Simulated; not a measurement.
# Li2V in the C11b ordering: lattice stability ahead of a resistivity run, part 3 of 4

The plan: relax Li2V in the C11b ordering, check its phonons, and, if the lattice is stable, compute its Eliashberg function and ρ(T).

DFT PBE, scalar-relativistic, plane waves, PAW.

So far. Step 3 (Relaxing cell and atoms): The largest force is now 2.7e-4 eV/Å and the largest stress component 0.027 GPa. Step 4 (Tight relaxation): The largest force is now 1.1e-4 eV/Å and the largest stress component 0.0037 GPa, small enough for phonons. The relaxed cell has a = 2.457, c = 14.825 Å (conventional setting).

The structure was built from a prototype and need not be the compound's stable phase.

### 5. Phonons: q 2×2×2, k 6×6×6

Before any scattering is computed, the phonons show whether the structure is a minimum.

input.yaml

```yaml
crystal:
  lattice:
    - [2.4574330903, 0.0, 1.2234e-06]
    - [0.0, 2.4574330903, 1.2234e-06]
    - [1.2287128548, 1.2287128548, 7.4125675308]
  atoms:
    - { symbol: V, position: [0.0, 0.0, 0.0] }
    - { symbol: Li, position: [0.6626226642, 0.6626226642, 0.6747546716] }
    - { symbol: Li, position: [0.3373773358, 0.3373773358, 0.3252453284] }
kpoints:
  mp_grid: { grid: [6, 6, 6] }
hamiltonian:
  xc: pbe
scf:
  occupations: { method: methfessel_paxton, width: 0.2 }
output:
  eigenvalues: true
phonons:
  method: dfpt
  qmesh: [2, 2, 2]
  temperatures: { t_max: 1000, t_step: 50 }
  qpath:
    path:
      - [[0.0, 0.0, 0.0], [0.5, 0.5, 0.5], [0.5, 0.5, 0.75], [0.5, 0.0, 0.5], [0.0, 0.0, 0.0], [0.0, 0.0, 0.5], [0.4862616, 0.0, 0.7431308]]
      - [[0.5137384, 0.0, 0.2568692], [0.0, 0.0, 0.0]]
      - [[0.5, 0.5, 0.5], [0.5137384, 0.4862616, 0.5]]
      - [[0.4862616, 0.4862616, 0.9862616], [0.0, 0.0, 0.5]]
    npoints: 10
```

On the command line:

```
$ dft run input.yaml --threads 4 --pin off --max-ram 8192MiB --backend cpu --events-out ev --progress --plain --runs-dir out
```

Numbers of over 12 decimals in the logs are rounded to 6 here.

Output:

```text
Warning: crystal.symmetry: narrowed to the stabiliser of the run's FFT grids — unitary ops 16 → 4. A phonons.method: dfpt run fills in the rows of the dynamical matrix that it does not solve by its symmetry operations, which is exact only for operations that map its FFT grids onto themselves: filled in by any other, the frequencies could depend on the order in which like atoms are typed, or, by more than the grids' own error, on where the crystal sits among the grids' points. Excluded: 12 operations. The run can therefore solve more perturbations, solve them on more k-points, or both, and cost more. [rest of the remark cut]
[...]
Crystal: 3 atoms, lattice volume = 44.764 Å³
Basis set: ecut = 420 eV, 825 PW (Γ), exchange–correlation on 36×36×108 points (8 copies of the dense FFT grid, shifted against one another)
Bands: 14, of which v1, the nominal top of the filled ones, is band 10 counted from 1 (9 counted from 0)
Symmetry: 16 space group operations
k-points: 68 of 216 (irreducible under 4 space group operations)
[...]
SCF iter   1: F=—  HF=-3320.709539 eV  |F-HF|=—  |Δ(HF+E_count)|=         —  Δρ=1.21e-2  dr2=2.20e-1  ethr=1.77e-3  ⟨swp⟩=3.4  Hψ=4042  notcnv=0
[...]
SCF iter  10: F=-3320.693946 eV  HF=-3320.693946 eV  |F-HF|=9.09e-13  |Δ(HF+E_count)|=  3.73e-11  S|Δr|=    0.00e0  Δρ=3.24e-8  dr2=1.34e-12  ethr=1.00e-12  ⟨swp⟩=4.0  Hψ=3825  notcnv=0
SCF 1 converged in 10 iterations: F = -3320.693946 eV  dr2 = 1.34e-12
[...]
phonons: the bands overlap, so this run is a metal and interpolates without the dipole-dipole term. If the crystal is really an insulator or semiconductor, its LO-TO splitting is missing
NSCF: frozen V_eff on 30 k-points
[...]
DFPT response loops at q = (0, 0, 0) (fractional): preconditioner auto → Kerker (q_TF=auto, 2.365 Å⁻¹) (partly filled bands, converged f_vac=0.000); β = 1.00, the filter's whole step (`scf.mixing.beta` (0.50) is not read by the response loops under this deck's `scf.mixing.preconditioner`; to damp them name `kerker` or `kerker_dos`, under which they read `scf.mixing.beta`, and type it under 1.00, their step now; both keys bind the ground state too); Broyden in place of MSR1
[...]
SCF converged after 10 iterations
Stability not checked: this state was not tested for a lower state beside it, because cold or Methfessel-Paxton smearing, or corrected tetrahedra, fill the levels in a way that the test cannot read (fill_not_monotonic; see scf.lower_state_search)
Free energy (F): -3320.693946 eV
[...]
Internal energy: -3320.682292 eV  (E = F + TS)
E sigma→0 (E₀):  -3320.691033 eV
Entropy (-TS):   -0.011655 eV (-3.885 meV/atom)
Fermi energy:    6.230662 eV
Step filling:    the computed levels leave a gap of 0.0001 eV = 0.0 smearing widths at the electron count; against every level under it full and every level over it empty, smearing changes F+E_penalty+E_count by -6.876 meV and its σ→0 estimate by -3.962 meV
[...]
--- Band table (eV; the first three rows and the last of 68) ---
  k-point 0: bands = [... 6 lower, 1.0699, 3.4611, 4.2253, 4.4217, 5.3217, 8.6113, 8.6113, 9.6743]
  k-point 1: bands = [... 6 lower, 1.0851, 3.3001, 4.3926, 4.4217, 5.3579, 8.6113, 8.6113, 9.6743]
  k-point 2: bands = [... 6 lower, 1.1171, 3.0738, 4.4217, 4.6127, 5.4564, 8.6114, 8.6114, 9.6743]
  k-point 67: bands = [... 6 lower, 3.3346, 5.8274, 5.8412, 7.9669, 10.6722, 10.8488, 11.5026, 11.7315]
--- Phonons (Γ-DFPT): 4 representative perturbations + reference (Σ response iterations 13) ---
  ASR residual: 1.271e-5 → 0.000e0 eV/Å²; symmetrization residual: 3.866e-7 eV/Å²
  The last average, over the group as it would stand without the narrowing to the FFT grids, took up to 6.577e-7 eV/Å² of the zone centre's force constants
  ASR residual per site (eV/Å²): 1.27e-5 4.41e-6 4.41e-6
  Γ frequencies (cm⁻¹): 0.00 0.00 0.00 147.73 147.73 155.34 155.34 295.41 357.29
--- Phonons (arbitrary-q DFPT): 6 irreducible q on the 2×2×2 mesh ---
  q = [0.0000, 0.0000, 0.0000] (star 1, of the zone-centre solve; hermiticity 2.21e-7, symmetrization 6.51e-13, taken by the last average 2.41e-7): -0.00 0.00 0.00 147.73 147.73 155.34 155.34 295.41 357.29
  q = [0.0000, 0.0000, -0.5000] (star 1, 4 solved perturbations in 360 linear systems a pass and spin channel, the states on 112 of 216 k-point pairs; hermiticity 1.40e-7, symmetrization 2.75e-12, taken by the last average 5.18e-7): 31.19 31.19 96.81 135.65 135.65 163.32 163.32 271.86 367.01
  q = [0.0000, -0.5000, 0.0000] (star 2, 6 solved perturbations on 112 of 216 k-point pairs; hermiticity 1.94e-7, symmetrization 1.34e-14, taken by the last average 8.72e-8): -169.48 -140.71 -43.09 -16.43 224.84 272.25 276.52 481.86 482.99
[...]
sum rule: each row above includes the acoustic sum rule's correction from the zone centre's row sums; it moved no ω² by more than (0.42 cm⁻¹)²
  mesh force constants: q→R imaginary residual 1.18e-17; ASR residual 1.271e-5 → 0.000e0 eV/Å²; symmetrization residual 4.441e-15 eV/Å²
  interpolated dispersion: 94 rows × 9 modes
  density of states and harmonic sums: on the 26×26×10 q-mesh, interpolated from the force constants of a 2×2×2 supercell (no non-analytic term)
  largest difference from the sums on the solved wave vectors: F 1.35e-1 eV, S 2.34e-4 and C_V 9.96e-5 eV/K
  zero-point energy: 0.126621 eV/cell   skipped modes (ω ≤ 0): 2410, of them read as no rigid motion or as one in doubt: 2407 (1.470e0 modes/cell left out, lowest -169.48 cm⁻¹)   left out of the sums: 1.63e-1 of the cell's modes: C_V's classical limit lies that fraction below 3 k_B per atom; for a crystal, a wire or a layer, F and S can be off by more, and a phonons.interpolated_qmesh denser along its periods is the remedy for the sampling
```

Elapsed: 33 s, on 4 threads of Intel Xeon Platinum 8375C at 2.90GHz (Ice Lake), shared host; peak memory 0.59 GiB.

Reading the cycles: dr2 is the Hartree energy of the density residual (eV), the measure of convergence; HF is the Harris–Foulkes estimate of the energy, which meets the free energy F at convergence.

Numbers from this step:

| Quantity | Value |
| --- | --- |
| share of imaginary modes in the plain interpolation between solved wavevectors | 0.1643 |
| highest frequency, solved or plainly interpolated | 484.3 cm⁻¹ |

Solved on the 2×2×2 mesh alone; all other wavevectors are interpolated. The phonon branches at the labelled points (cm⁻¹):

```
     point  branch 1  branch 2  branch 3  branch 4  branch 5  branch 6  branch 7  branch 8  branch 9
         Γ         0         0         0       148       148       155       155       295       357
   halfway      -120       124       143       239       288       332       343       354       354
         X       -97       175       188       198       204       458       458       484       484
   halfway       -97       178       191       195       202       458       458       484       484
         P       -98       187       187       196       197       458       458       484       484
   halfway      -135        87       204       237       241       331       332       477       478
         N      -170      -141       -43       -16       225       272       276       482       483
   halfway      -111       -99        96       112       168       264       323       358       362
         Γ         0         0         0       148       148       155       155       295       357
   halfway        22        22        66       141       141       160       160       284       363
         M        31        31        97       136       136       163       163       272       367
   halfway      -106       -96        94       118       163       262       333       351       354
         S      -170      -141       -41       -19       224       274       275       481       483
jump to S0      -170      -141       -41       -19       224       274       275       481       483
   halfway      -114      -101        94       110       171       264       321       364       369
         Γ         0         0         0       148       148       155       155       295       357
 jump to X       -97       175       188       198       204       458       458       484       484
   halfway       -97       175       188       198       205       457       458       484       484
         R       -97       175       188       198       205       457       457       484       484
 jump to G       -97       175       188       198       205       457       457       484       484
   halfway      -130       124       135       242       302       326       333       348       349
         M        31        31        97       136       136       163       163       272       367
```

The phonon branches as a text plot (rows in cm⁻¹; labels by their first letter):

```
    471 |        **************              ***      **
    443 |       ***  **                     *   *     ***
    416 |       *      *       *            *    *       *
    389 |      *               *           *              *
    362 |**   **                * *********       * **    **  ***
    334 |  ****         *       **        **      **       ***
    307 |*   *                 * * **       *   **   *     **
    280 | *****          * ****  **  *****   ***   **     * *****
    253 |   ****        ****  ***        ****   ****     * ***
    225 |   *  ***     ** *****              ***       ****  *
    198 |  *     **********    *  *     *   *   **  * ***     *
    171 | *    ********         *  * ***  **      *  *****     **
    144 |*    ***      *   *     *********         ***   ***   **
    116 |    **                 **      ***       **       **
     89 |   *           *      ** *   *** **     ** *        *  *
     62 |  *                  **     * **   *   **            **
     35 | *                  *     *  **        *    *         **
      7 |*                    *     **       * *
    -20 |                *  *      *    **   **      *        *
    -47 | *                 **    *      *    **    *
    -74 |  *                     *                 *         *
   -101 |   **  ********  *    ***        **      *   **    *
   -129 |     **        *  *****           *******      ****
   -156 |                ******             *****
         Γ         X P      N       Γ M      S|S     R|G        M
```

Lowest modes at the softest wavevector of the mesh. Modes at q = (0.000, 0.500, 0.000), with each element's share of the kinetic energy (negative means imaginary):

```
mode  frequency (cm⁻¹)  V %  Li %
   1            -169.5   99     1
   2            -140.7  100     0
   3             -43.1    0   100
   4             -16.4    0   100
   5             224.8   90    10
   6             272.2    0   100
```

Displacements in mode 1 (-169.5 cm⁻¹), the largest set to 1, in the home cell:
```
V1   0.00  0.02  1.00
Li2  0.00 -0.19  0.07
Li3  0.00  0.19 -0.07
```

Displacements in mode 6 (272.2 cm⁻¹), the largest set to 1, in the home cell:
```
V1  0.00 0.00 0.00
Li2 0.00 0.07 1.00
Li3 0.00 0.07 1.00
```

Among the solved wavevectors the lowest mode, translations apart, is -170 cm⁻¹, imaginary.

(Continued in part 4 of 4.)

[Logs are printed without paths, hosts, clocks, repeated set-up lines and the standing remarks that a program may print on its own settings, such as how far it seeks lower states.]

[Hosts, paths, dates, database ids (printed as entryN), source tags and the programs' standing remarks are cut or masked in the printed files.]
